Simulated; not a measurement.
Records of electronic-structure calculations.

```
! title: Photoemission of C(111) with OH on 50 % of the top atoms and H on the rest
! method: DFT, PBE, plane-wave PAW, default files, scalar-relativistic
! program: unnamed code
! settings of one run: cutoff 420 eV, 6×6×1 k-mesh, Fermi-Dirac occupations, smearing width 0.02 eV, photon energies (21.2, 40.8, 1486.7, 5414.7, 8047.8) eV, gaussian fwhm 0.2 eV, lorentzian fwhm at zero 0.2 eV, lorentzian slope 0.08 eV per eV, sample temperature 300 K, light unpolarised, analyser angle 54.7 deg from the beam (unpolarised) or the polarisation (linear), emission gaussian fwhm 0.8 eV, emission angle 75 deg from the normal, DOS method Gaussian, spectral half width 0.1 eV, supercell matrix ([2, 0, 0], [0, 2, 0], [0, 0, 1]), paw, dipole on, PAW set soft 2
! cost: 3 runs, 9.4 min in all on 4 threads of Arm Neoverse V1, shared host (the runs of this entry)
! notes: The program’s warnings: xc potential rough in thin density. These regions are too coarse for a count of the upper face’s surface states. The affinity uses the Kohn–Sham gap, which is too small, so the true affinity is lower and the true ionisation potential usually higher.
! ionisation potential: 4.67 eV (upper face; lower face 3.64 eV)
! electron affinity (Kohn–Sham): 1.82 eV (slab's lowest empty level against the upper vacuum)
! C core shifts among the listed atoms, from the last listed one: -0.26 to +0.88 eV
CELL_PARAMETERS angstrom
5.04450 0.00000 0.00000
2.52225 4.36866 0.00000
0.00000 0.00000 21.51367
ATOMIC_POSITIONS crystal
H 0.16955 0.00991 0.67489
H 0.66955 0.00991 0.67489
O 0.99155 0.99565 0.65944
O 0.49155 0.99565 0.65944
H 0.00159 0.49823 0.64260
H 0.50159 0.49823 0.64260
C 0.00007 0.99976 0.59244
C 0.50007 0.99976 0.59244
C 0.00070 0.49870 0.59161
C 0.50070 0.49870 0.59161
C 0.83318 0.33372 0.56861
C 0.33318 0.33372 0.56861
C 0.83401 0.83199 0.56898
C 0.33401 0.83199 0.56898
C 0.83374 0.33253 0.49665
C 0.33374 0.33253 0.49665
C 0.83294 0.83403 0.49677
C 0.33294 0.83403 0.49677
C 0.16665 0.16669 0.47265
C 0.66665 0.16669 0.47265
C 0.16669 0.66660 0.47287
C 0.66669 0.66660 0.47287
C 0.16667 0.16667 0.40090
C 0.66667 0.16667 0.40090
C 0.16667 0.66667 0.40090
C 0.66667 0.66667 0.40090
C 0.00000 0.00000 0.37697
C 0.50000 0.00000 0.37697
C 0.00000 0.50000 0.37697
C 0.50000 0.50000 0.37697
H 0.00000 0.00000 0.32537
H 0.50000 0.00000 0.32537
H 0.00000 0.50000 0.32537
H 0.50000 0.50000 0.32537
```

[Logs are printed without paths, hosts, clocks, repeated set-up lines and the standing remarks that a program may print on its own settings, such as how far it seeks lower states.]

[Hosts, paths, dates, database ids (printed as entryN), source tags and the programs' standing remarks are cut or masked in the printed files.]

[Maps of the electrostatic potential energy from the program leave out the sawtooth potential of an applied field or a dipole correction, so their vacuum need not be flat; work functions include it.]
